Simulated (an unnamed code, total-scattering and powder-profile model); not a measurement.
**What does this PDF say?**

The sample is crystalline Be2Al3. Simulated PDF in the usual small-box form: Gaussian pair peaks weighted by bi bj/⟨b⟩² (atomic numbers for X-rays), the baseline −4πρ₀r, resolution damping and a Fourier cut at Qmax. Settings: X-ray weights (bi = Z), Uiso Al 0.0153, Be 0.0172 Å², Qmax 30 Å⁻¹, Qdamp 0.045 Å⁻¹, Qbroad 0.017 Å⁻¹, δ₂ 1 Å², r up to 10.0 Å.

r in Å, G in Å⁻²: 0.90 -0.8, 1.00 -0.9, 1.10 -1.0, 1.20 -1.1, 1.30 -1.2, 1.40 -1.2, 1.50 -1.3, 1.60 -1.4, 1.70 -1.5, 1.80 -1.6, 1.90 -1.7, 2.00 -1.7, 2.10 -1.6, 2.20 -1.1, 2.30 0.0, 2.40 1.1, 2.50 1.9, 2.60 2.2, 2.70 2.8, 2.80 3.4, 2.90 3.1, 3.00 1.6, 3.10 -0.4, 3.20 -1.9, 3.30 -2.7, 3.40 -2.9, 3.50 -3.0, 3.60 -2.7, 3.70 -1.8, 3.80 0.0, 3.90 2.3, 4.00 3.6, 4.10 3.1, 4.20 1.3, 4.30 -0.5, 4.40 -1.4, 4.50 -0.9, 4.60 0.6, 4.70 2.5, 4.80 3.4, 4.90 2.8, 5.00 1.1, 5.10 -0.9, 5.20 -2.5, 5.30 -3.4, 5.40 -3.7, 5.50 -3.4, 5.60 -2.7, 5.70 -2.2, 5.80 -2.2, 5.90 -2.1, 6.00 -1.3, 6.10 0.6, 6.20 3.1, 6.30 5.0, 6.40 5.4, 6.50 4.0, 6.60 1.8, 6.70 0.5, 6.80 0.6, 6.90 1.4, 7.00 1.5, 7.10 0.8, 7.20 0.1, 7.30 -0.3, 7.40 -0.9, 7.50 -2.0, 7.60 -3.3, 7.70 -4.1, 7.80 -4.2, 7.90 -3.8, 8.00 -3.3, 8.10 -2.4, 8.20 -0.7, 8.30 1.7, 8.40 3.8, 8.50 4.6, 8.60 3.9, 8.70 2.3, 8.80 1.0, 8.90 0.5, 9.00 0.5, 9.10 0.7, 9.20 1.0, 9.30 1.0, 9.40 0.5, 9.50 -0.5, 9.60 -1.7, 9.70 -2.7, 9.80 -3.2, 9.90 -3.0, 10.00 -2.2

**Question.** Assign the peaks at low r and give the coordination.

| maximum (Å) | G (Å⁻²) | heaviest pairs near it |
| --- | --- | --- |
| 2.83 | 3.4 | Al–Al 2.775 to 2.911 Å, 6 per Al on average |
| 4.02 | 3.7 | Al–Al 3.975 to 4.061 Å, 10 per Al on average |

Weights bi bj/⟨b⟩² an atom pair: Al–Al 1.91, Al–Be 0.59, Be–Be 0.18.

Further pairs under 3.3 Å, not among the heaviest above: Al–Be 2.455 Å, 2 per Al; Al–Be 2.474 Å, 2.7 per Al; Al–Be 2.661 Å, 0.7 per Al; Be–Be 2.881 Å, 3 per Be.

Below the shortest distance G follows −4πρ₀r with ρ₀ = 0.0711 Å⁻³, a slope of -0.893 Å⁻³. The cut at Qmax adds ripples of period 2π/Qmax = 0.21 Å.

The structure:

Space group P-3m1 (no. 164), a = 3.9754 Å, c = 5.1403 Å.

| site | atom | x | y | z |
| --- | --- | --- | --- | --- |
| 2d | Al | 2/3 | 1/3 | 0.6518 |
| 1a | Al | 0 | 0 | 0 |
| 2d | Be | 2/3 | 1/3 | 0.1693 |

A made-up structure: cell and coordinates come from a PBEsol relaxation of a made-up starting structure.

Measured cost: 9.4 s on 4 threads of Arm Neoverse V1, shared host (unnamed code, cell relaxation, PBEsol, Be2Al3, 5 atoms, k-mesh 8×8×6, cutoff 420 eV).

[A formula made up here can match a known compound.]
